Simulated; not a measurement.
# In2S2 monolayer in a perpendicular field, part 2 of 2

Aim: how the In2S2 monolayer screens a field along its normal, and what the field does to its bands. A positive field points along +c.

Plane-wave DFT, PBE-D3(BJ), built-in PAW (set soft_1); PAW set soft_1.

So far. Step 2 (Relaxation): The lattice constant a goes from 3.900 to 3.874 Å.

### 3. Single point, field 0

A sawtooth potential applies the field, turning back in the middle of the vacuum. With the dipole correction the typed value is the field outside the slab. The induced dipole is small, so the SCF threshold is tight.

The cell differs from the one that the last finished run ended in (c 41.013 → 23.187 Å).

Contents of input.yaml:

```yaml
crystal:
  lattice:
    - [3.8743143227, 0.0, 0.0]
    - [-1.9371571614, 3.3552546257, 0.0]
    - [0.0, 0.0, 23.1874666583]
  atoms:
    - { symbol: S, position: [0.3333333333, 0.6666666667, 0.3881407198] }
    - { symbol: In, position: [0.0, 0.0, 0.439657766] }
    - { symbol: In, position: [0.0, 0.0, 0.560342234] }
    - { symbol: S, position: [0.3333333333, 0.6666666667, 0.6118592802] }
kpoints:
  mp_grid: { grid: [12, 12, 1] }
  band_path:
    path: [[0, 0, 0], [0.5, 0, 0], [0.33333333, 0.33333333, 0], [0, 0, 0]]
    npoints: 16
hamiltonian:
  xc: pbe
  dispersion: d3bj
  pseudopotentials: { kind: paw, paw: { folder: soft_1 } }
scf:
  occupations: { method: fermi_dirac, width: 0.02585 }
  convergence: { dr2_threshold: 1.0e-10 }
efield:
  axis: 3
  dipole_correction: true
  ramp_position: 0.97
  ramp_width: 0.06
  amplitude: 0
output:
  dos: { projected: true, e_range: [-6, 5] }
  write_potential: true
  write_density: true
  volumetric_format: npy
  elf: true
```

Run with:

```console
$ dft run input.yaml --threads 2 --pin off --max-ram 3072MiB --backend cpu --events-out ev --progress --plain --runs-dir out
```

Numbers of over 12 decimals in the logs are rounded to 6 here.

The log of the run:

```text
[...]
Crystal: 4 atoms, lattice volume = 301.421 Å³
Basis set: ecut = 420 eV, 5957 PW (Γ)
Bands: 23, of which v1, the nominal top of the filled ones, is band 19 counted from 1 (18 counted from 0)
Symmetry: 6 space group operations
k-points: 19 of 144 (time reversal used)
[...]
SCF iter   1: F=—  HF=-13003.729191 eV  |F-HF|=—  |Δ(HF+E_count)|=         —  Δρ=2.28e-2  dr2=3.34e0  ethr=3.10e-3  p=-0.000 e·Å  D=-9.26e-15 V/Å  ΔV_dip=0.00 eV  dr2_dipole=6.46e-8  V_vac-E_F(+/−)=5.95/5.95 eV  ⟨swp⟩=11.2  Hψ=2915  notcnv=0
efield: sawtooth ramp at fractional position 0.9700 (set: `efield.ramp_position`, or a place that a band, a saddle search or an elastic batch's reference lends), width 0.0600; the density the first Hamiltonian is built on has a dipole p = -0.000 e·Å; the dipole correction subtracts the counter field D = -9.26e-15 V/Å, which shifts the + side's vacuum level by +0.00 eV against the − side's; the planar-averaged density in the ramp window peaks in size at 2.0e-7 e/Å³
[...]
SCF iter   2: F=—  HF=-13002.998344 eV  |F-HF|=—  |Δ(HF+E_count)|=   7.31e-1  Δρ=1.10e-2  dr2=6.56e-1  ethr=3.10e-3  p=-0.000 e·Å  D=-7.29e-5 V/Å  ΔV_dip=0.00 eV  dr2_dipole=5.97e-7  V_vac-E_F(+/−)=6.03/6.03 eV  ⟨swp⟩=4.1  Hψ=1244  notcnv=0
[...]
SCF iter  12: F=-13002.910376 eV  HF=-13002.910376 eV  |F-HF|=7.28e-12  |Δ(HF+E_count)|=  4.00e-11  Δρ=9.36e-8  dr2=2.86e-11  ethr=1.00e-12  p=-0.000 e·Å  D=-1.49e-8 V/Å  ΔV_dip=0.00 eV  dr2_dipole=1.68e-13  V_vac-E_F(+/−)=5.44/5.44 eV  ⟨swp⟩=2.6  Hψ=1640  notcnv=0
SCF 1 converged in 12 iterations: F = -13002.910376 eV  dr2 = 2.86e-11
[...]
NSCF: frozen V_eff on 49 k-points
efield: sawtooth ramp at fractional position 0.9700 (kept from the solve that this one continues, or follows in the run), width 0.0600; the density the first Hamiltonian is built on has a dipole p = -0.000 e·Å; the dipole correction subtracts the counter field D = -1.49e-8 V/Å, which shifts the + side's vacuum level by +0.00 eV against the − side's; the planar-averaged density in the ramp window peaks in size at 3.4e-7 e/Å³
WARN: The output density's exchange-correlation potential varies sharply where the density is thin. Do not read a vacuum level from v_tot or v_xc, or from such a field of the output density. On a cell that repeats whose density bears no net charge and no dipole along the vacuum's axis use v_es (v_loc + v_h of the components); under efield.dipole_correction with no amplitude use v_es + v_field, which holds any externa [...]
SCF converged after 12 iterations
Free energy (F): -13002.910376 eV
[...]
Internal energy: -13002.910376 eV  (E = F + TS)
E sigma→0 (E₀):  -13002.910376 eV
Fermi energy:    -1.189311 eV
Dipole field:    D = -0.000000 V/Å  (p = -0.000001 e·Å, saw-weighted, corrected)
Work function:   Φ+ = 5.4399 eV   Φ− = 5.4399 eV
Levels:          The Fermi level and band energies are counted from a zero that moves with the ramp; work functions are not
[...]
--- Band table (eV; the first three rows and the last of 19) ---
  k-point 0: bands = [... 15 lower, -2.8706, -2.8092, -2.8092, -2.2447, -0.2998, 1.1364, 3.4661, 3.4661]
  k-point 1: bands = [... 15 lower, -3.1550, -2.9504, -2.8803, -2.1986, 0.0155, 1.4742, 3.0289, 3.5301]
  k-point 2: bands = [... 15 lower, -3.7327, -3.1564, -3.0646, -2.1597, 0.5488, 1.7979, 2.6108, 3.5594]
  k-point 18: bands = [... 15 lower, -5.1023, -3.9401, -3.5310, -3.0464, 0.5722, 1.3824, 2.1082, 3.1542]
```

It took 13 s on 2 threads of Arm Neoverse V2, shared host; peak memory 0.53 GiB.

The column dr2 measures how far the density is from self-consistency, as an energy; F and HF (Harris–Foulkes) agree once it is small.

This step gave:

```yaml
dipole_along_the_normal: -7.73e-7 e·Å
gap_along_the_path: 1.856 eV
smallest_direct_gap_along_the_path: 1.945 eV
ionisation_energy_upper_face: 6.406 eV
electron_affinity_upper_face: 4.550 eV
gap_the_smaller_of_path_and_mesh: 1.856 eV
```

Running mean over a fixed 2.8 Å (it still follows the layers) of the planar mean; the ramp of the sawtooth is left out. Table of electron's electrostatic potential energy less the Fermi level by z:

```
z (Å)  electron's electrostatic potential energy less the Fermi level (eV)
  3.0                                                                 5.44
  3.5                                                                 5.44
  4.0                                                                 5.44
  4.5                                                                 5.44
  5.0                                                                 5.44
  5.5                                                                 5.43
  6.0                                                                 5.41
  6.5                                                                 5.31
  7.0                                                                 4.81
  7.5                                                                 3.29
  8.0                                                                 1.15
  8.5                                                                -1.25
  9.0                                                                -3.60
  9.5                                                                -5.34
 10.0                                                                -5.40
 10.5                                                                -4.14
 11.0                                                                -2.93
 11.5                                                                -2.60
 12.0                                                                -2.73
 12.5                                                                -3.62
 13.0                                                                -4.99
 13.5                                                                -5.61
 14.0                                                                -4.38
 14.5                                                                -2.15
 15.0                                                                0.247
 15.5                                                                 2.54
 16.0                                                                 4.36
 16.5                                                                 5.20
 17.0                                                                 5.39
 17.5                                                                 5.43
 18.0                                                                 5.44
 18.5                                                                 5.44
 19.0                                                                 5.44
 19.5                                                                 5.44
 20.0                                                                 5.44
```

The density of states has structure finer than the step of the table below, so its rows give means over 0.2 eV, whole bins alone (the curve runs from -6 to 2.88 eV). Peaks (eV: height): -3.63: 8.35, -2.77: 13.8, -2.50: 11.2, -1.73: 5.55, -0.98: 14.9, 1.83: 5.62, 2.49: 4.28.

The density of states by energy, zero at the Fermi level of the run, which the smearing sets inside the gap; means over each step:

energy (eV), density of states (states/eV a cell) and a bar:
```
     -5.8        1.1 #####
     -5.6        2.4 ###########
     -5.4        1.2 #####
     -5.2        0.8 ####
     -5.0        0.7 ###
     -4.8        0.6 ###
     -4.6        0.5 ##
     -4.4        0.5 ##
     -4.2        0.8 ####
     -4.0        1.5 #######
     -3.8        1.5 #######
     -3.6        5.7 ##########################
     -3.4        2.0 #########
     -3.2        1.9 #########
     -3.0        3.9 ##################
     -2.8        6.6 ##############################
     -2.6        4.9 ######################
     -2.4        6.6 ##############################
     -2.2        2.2 ##########
     -2.0        1.9 #########
     -1.8        3.0 #############
     -1.6        2.3 ##########
     -1.4        1.5 #######
     -1.2        1.6 #######
     -1.0        3.9 ##################
     -0.8        0.0 
     -0.6        0.0 
     -0.4        0.0 
     -0.2        0.0 
      0.0        0.0 
      0.2        0.0 
      0.4        0.0 
      0.6        0.0 
      0.8        0.0 
      1.0        0.1 
      1.2        0.2 #
      1.4        0.3 #
      1.6        1.6 #######
      1.8        3.4 ###############
      2.0        4.3 ###################
      2.2        4.0 ##################
      2.4        3.0 ##############
      2.6        1.2 ######
```

Projected DOS per atom over height of the atomic layer and energy from the Fermi level. Layers: S In In S from below.

Ten even steps from '0' (0.00 states/eV) to '9' (2.81 states/eV), each cell a mean:
```
0110
2332
2332
0000
0000
0000
0000
0000
0000
2002
1111
3113
3003
9119
5115
3113
3113
1001
0000
0000
1111
1111
```
Columns: height of the atomic layer (Å) from 9 to 14.2 (not evenly spaced); rows upwards: energy from the Fermi level (eV) from -5.96 to 2.86.

Electronic bands along the path, in eV, zero at the Fermi level of the run, which the smearing sets inside the gap:

```
  point  band 16  band 17  band 18  band 19  band 20  band 21  band 22  band 23
      Γ    -1.68    -1.62    -1.62    -1.06     0.89     2.33     4.66     4.66
halfway    -2.80    -2.23    -2.11    -1.02     2.04     2.33     4.21     4.24
      M    -2.68    -2.58    -2.52    -1.78     1.47     1.79     3.50     3.97
halfway    -3.32    -2.94    -2.42    -1.77     1.81     2.27     3.73     4.10
      K    -3.91    -2.75    -2.34    -1.86     1.76     2.57     3.30     4.34
halfway    -2.74    -2.72    -2.52    -1.05     2.32     2.64     3.88     4.61
      Γ    -1.68    -1.62    -1.62    -1.06     0.89     2.33     4.66     4.66
```

Valence density in the ca plane at fractional y = 0.667, with atoms of S within 0.2 Å of it. It is the smooth field of the valence electrons, not physical close to the nuclei.

Ten even steps from '0' (0.0 e/Å³) to '9' (1.1 e/Å³), each cell a mean:
```
00000000000000000000011221100112211000000000
00000000000000000000001221100112210000000000
00000000000000000000111211000011211100000000
00000000000000000001332210000001223210000000
00000000000000000025785310000001368752000000
00000000000000000149888410000001488894100000
00000000000000000169448510000001584495100000
00000000000000000149888410000001488884100000
00000000000000000024675210000001357642000000
00000000000000000001222211000011222210000000
```
Columns run along c (16.0 Å, from fractional 0.07 to 0.76 of the cell), rows up along a (3.9 Å). Atoms in or near the plane, at fractional coordinates: S at (0.39, 0.33), S at (0.61, 0.33).

Electrostatic potential energy in the ca plane at fractional y = 0.667, with atoms of S within 0.2 Å of it. With pseudopotentials it is smooth inside the atoms' cores, unlike the true potential.

Ten even steps from '0' (-38 eV) to '9' (4 eV), each cell a mean:
```
99999999999999999999988778899877788999999999
99999999999999999999988767899876788999999999
99999999999999999999988778899887788999999999
99999999999999999999888888999988888899999999
99999999999999999986336899999999863368999999
99999999999999999971001799999999710017999999
99999999999999999960000699999999600006999999
99999999999999999971002799999999720027999999
99999999999999999997447889999998864479999999
99999999999999999999888888999888888899999999
```
Columns run along c (16.0 Å, from fractional 0.07 to 0.76 of the cell; values clipped at the 3rd and 97th percentile), rows up along a (3.9 Å). Atoms in or near the plane, at fractional coordinates: S at (0.39, 0.33), S at (0.61, 0.33).

ELF in the ca plane at fractional y = 0.667, with atoms of S within 0.2 Å of it. It is the smooth field of the valence electrons, not physical close to the nuclei.

Values, 6 rows by 16 columns, each cell a mean:
```
0.00 0.00 0.00 0.00 0.00 0.01 0.06 0.18 0.20 0.31 0.39 0.22 0.19 0.10 0.02 0.00
0.00 0.00 0.00 0.00 0.00 0.02 0.16 0.33 0.23 0.29 0.35 0.22 0.32 0.23 0.05 0.00
0.00 0.00 0.00 0.00 0.01 0.19 0.68 0.80 0.57 0.17 0.14 0.39 0.78 0.77 0.35 0.03
0.00 0.00 0.00 0.00 0.03 0.36 0.86 0.38 0.66 0.14 0.05 0.54 0.38 0.82 0.58 0.08
0.00 0.00 0.00 0.00 0.02 0.33 0.84 0.56 0.68 0.14 0.06 0.52 0.55 0.84 0.54 0.07
0.00 0.00 0.00 0.00 0.01 0.13 0.55 0.73 0.46 0.20 0.20 0.31 0.69 0.66 0.25 0.02
```
Columns run along c (16.0 Å, from fractional 0.07 to 0.76 of the cell), rows up along a (3.9 Å). Atoms in or near the plane, at fractional coordinates: S at (0.39, 0.33), S at (0.61, 0.33).

The gap is 1.86 eV, with the valence edge 6.41 eV and the conduction edge 4.55 eV under the upper vacuum level.

### 4. Atoms held, field 0.1 V/Å

Changes to input.yaml since step 3:

```diff
@@ -25,7 +25,6 @@
   dipole_correction: true
-  ramp_position: 0.97
-  ramp_width: 0.06
-  amplitude: 0
+  ramp_position: 0.9461
+  ramp_width: 0.1078
+  amplitude: 0.1
 output:
-  dos: { projected: true, e_range: [-6, 5] }
   write_potential: true
@@ -33,2 +32 @@
   volumetric_format: npy
-  elf: true
```

The log of the run:

```text
[...]
Crystal: 4 atoms, lattice volume = 301.421 Å³
Basis set: ecut = 420 eV, 5957 PW (Γ)
Bands: 23, of which v1, the nominal top of the filled ones, is band 19 counted from 1 (18 counted from 0)
Symmetry: 6 space group operations
k-points: 19 of 144 (time reversal used)
[...]
--- Band table (eV; the first three rows and the last of 19) ---
  k-point 0: bands = [... 15 lower, -2.8768, -2.8039, -2.8039, -2.2452, -0.3004, 1.1361, 3.4655, 3.4655]
  k-point 1: bands = [... 15 lower, -3.1503, -2.9559, -2.8756, -2.1991, 0.0149, 1.4738, 3.0266, 3.5296]
  k-point 2: bands = [... 15 lower, -3.7312, -3.1608, -3.0610, -2.1601, 0.5481, 1.7973, 2.6098, 3.5502]
  k-point 18: bands = [... 15 lower, -5.1016, -3.9420, -3.5300, -3.0468, 0.5717, 1.3819, 2.1076, 3.1537]
[key lines of the parts left out:]
SCF converged after 12 iterations
Free energy (F): -13002.912819 eV
Fermi energy:    -1.189801 eV
Dipole field:    D = 0.029334 V/Å  (p = 0.048864 e·Å, saw-weighted, corrected)
```

Elapsed: 13 s, on 2 threads; peak memory 0.48 GiB.

The dipole is 0.0489 e·Å, and the gap 1.856 eV.

### 5. Single point, field -0.1 V/Å

Changes to input.yaml since step 4:

```diff
@@ -27,3 +27,3 @@
   ramp_width: 0.1078
-  amplitude: 0.1
+  amplitude: -0.1
 output:
```

The log of the run:

```text
[...]
Crystal: 4 atoms, lattice volume = 301.421 Å³
Basis set: ecut = 420 eV, 5957 PW (Γ)
Bands: 23, of which v1, the nominal top of the filled ones, is band 19 counted from 1 (18 counted from 0)
Symmetry: 6 space group operations
k-points: 19 of 144 (time reversal used)
[...]
--- Band table (eV; the first three rows and the last of 19) ---
  k-point 0: bands = [... 15 lower, -2.8768, -2.8039, -2.8039, -2.2452, -0.3004, 1.1361, 3.4655, 3.4655]
  k-point 1: bands = [... 15 lower, -3.1503, -2.9559, -2.8756, -2.1991, 0.0149, 1.4738, 3.0266, 3.5296]
  k-point 2: bands = [... 15 lower, -3.7312, -3.1608, -3.0610, -2.1601, 0.5481, 1.7973, 2.6098, 3.5502]
  k-point 18: bands = [... 15 lower, -5.1016, -3.9420, -3.5300, -3.0468, 0.5717, 1.3819, 2.1076, 3.1537]
[key lines of the parts left out:]
SCF converged after 12 iterations
Free energy (F): -13002.912819 eV
Fermi energy:    -1.189802 eV
Dipole field:    D = -0.029335 V/Å  (p = -0.048866 e·Å, saw-weighted, corrected)
```

Elapsed: 13 s, on 2 threads; peak memory 0.48 GiB.

The dipole is -0.0489 e·Å, and the gap 1.856 eV.

### 6. Response, atoms held

This step: plane-wave DFT, PBE-D3(BJ), built-in PAW (set soft_1); response to a field along the normal, atoms held; PAW set soft_1.

The dipoles give the slope, and the difference of two potentials shows where the field is screened.

This step gave:

* equivalent conductor thickness p/(ε₀AE): 6.802 Å
* distance between the outer atoms: 5.187 Å

Table of dipole of the cell by applied field:

```
applied field (V/Å)  dipole of the cell (e·Å)
            -0.1000                   -0.0489
             0.0000                   -7.7e-7
             0.1000                    0.0489
```

Local field over the applied field, running mean. From the potentials at -0.1 and 0.1 V/Å; running mean over 2.5 Å. The local field over applied field by z:

z (Å), local field over applied field and a bar:
```
      4.5      0.999 ##############################
      5.0      0.997 ##############################
      5.5      0.991 ##############################
      6.0      0.974 #############################
      6.5      0.931 ############################
      7.0      0.836 #########################
      7.5      0.686 ####################
      8.0      0.513 ##############
      8.5      0.337 ########
      9.0      0.190 ####
      9.5      0.111 #
     10.0      0.085 
     10.5      0.077 
     11.0      0.087 
     11.5      0.105 #
     12.0      0.095 #
     12.5      0.078 
     13.0      0.080 
     13.5      0.097 #
     14.0      0.152 ##
     14.5      0.276 ######
     15.0      0.446 ############
     15.5      0.623 ##################
     16.0      0.785 #######################
     16.5      0.902 ###########################
     17.0      0.962 #############################
     17.5      0.987 ##############################
     18.0      0.996 ##############################
     18.5      0.999 ##############################
     19.0      1.000 ##############################
```

Electrons, planar mean, per unit field. Table of induced electron density by z:

```
z (Å)  induced electron density (e/Å³ per V/Å)
  4.5                                   3.4e-6
  5.0                                   1.2e-5
  5.5                                   3.7e-5
  6.0                                   1.2e-4
  6.5                                   3.4e-4
  7.0                                   9.1e-4
  7.5                                  0.00214
  8.0                                  0.00350
  8.5                                  0.00244
  9.0                                   8.5e-4
  9.5                                   4.9e-4
 10.0                                  -7.4e-4
 10.5                                  -7.0e-4
 11.0                                   8.1e-4
 11.5                                   2.6e-4
 12.0                                  -8.8e-4
 12.5                                   9.6e-5
 13.0                                  0.00107
 13.5                                  -9.6e-5
 14.0                                  -8.0e-4
 14.5                                 -0.00158
 15.0                                 -0.00348
 15.5                                 -0.00274
 16.0                                 -0.00128
 16.5                                  -4.9e-4
 17.0                                  -1.7e-4
 17.5                                  -5.7e-5
 18.0                                  -1.8e-5
 18.5                                  -5.5e-6
 19.0                                  -1.6e-6
```

The smaller of the gaps on the path and on the k-mesh, counted as 0 under 0.03 eV. The gap stays at 1.86 eV for applied field from -0.1 to 0.1 V/Å.

By hand: between -0.1 and 0.1 V/Å the dipole changes by 0.09773 e·Å, a slope of 0.4887 e·Å²/V. A perfect conductor of thickness t has p = ε₀AEt, so t = 180.95 × 0.4887 / 12.999 = 6.80 Å (e/ε₀ = 180.95 V·Å, A in Å²).

The induced dipole is that of a conductor 6.80 Å thick.

### 7. Summary of results

| Property | Result |
| --- | --- |
| gap without field | 1.86 eV |
| ionisation energy, upper face | 6.41 eV |
| electron affinity, upper face | 4.55 eV |
| equivalent conductor thickness, atoms held | 6.80 Å |

What this shows: The induced dipole equals that of a perfect conductor 6.80 Å thick, while the outer atoms lie 5.19 Å apart; an out-of-plane ε follows only once a thickness t is chosen, by 1 − 1/ε = 6.80 Å / t. The gap stays within 0.01 eV of 1.86 eV over the fields run, up to 0.1 V/Å in size. Semilocal functionals give gaps that are too small, and excitons are not included. Spin-orbit coupling is left out, which matters for the bands of elements this heavy.

[Logs are printed without paths, hosts, clocks, repeated set-up lines and the standing remarks that a program may print on its own settings, such as how far it seeks lower states.]

[Hosts, paths, dates, database ids (printed as entryN), source tags and the programs' standing remarks are cut or masked in the printed files.]

[Maps of the electrostatic potential energy from the program leave out the sawtooth potential of an applied field or a dipole correction, so their vacuum need not be flat; planar profiles and work functions include it.]

[The density of states shown here was stored with 400 of the rows of the run's finer table, so its peaks can read low, often by over a quarter, or be missed, and its means over a window can be off by a tenth or more.]
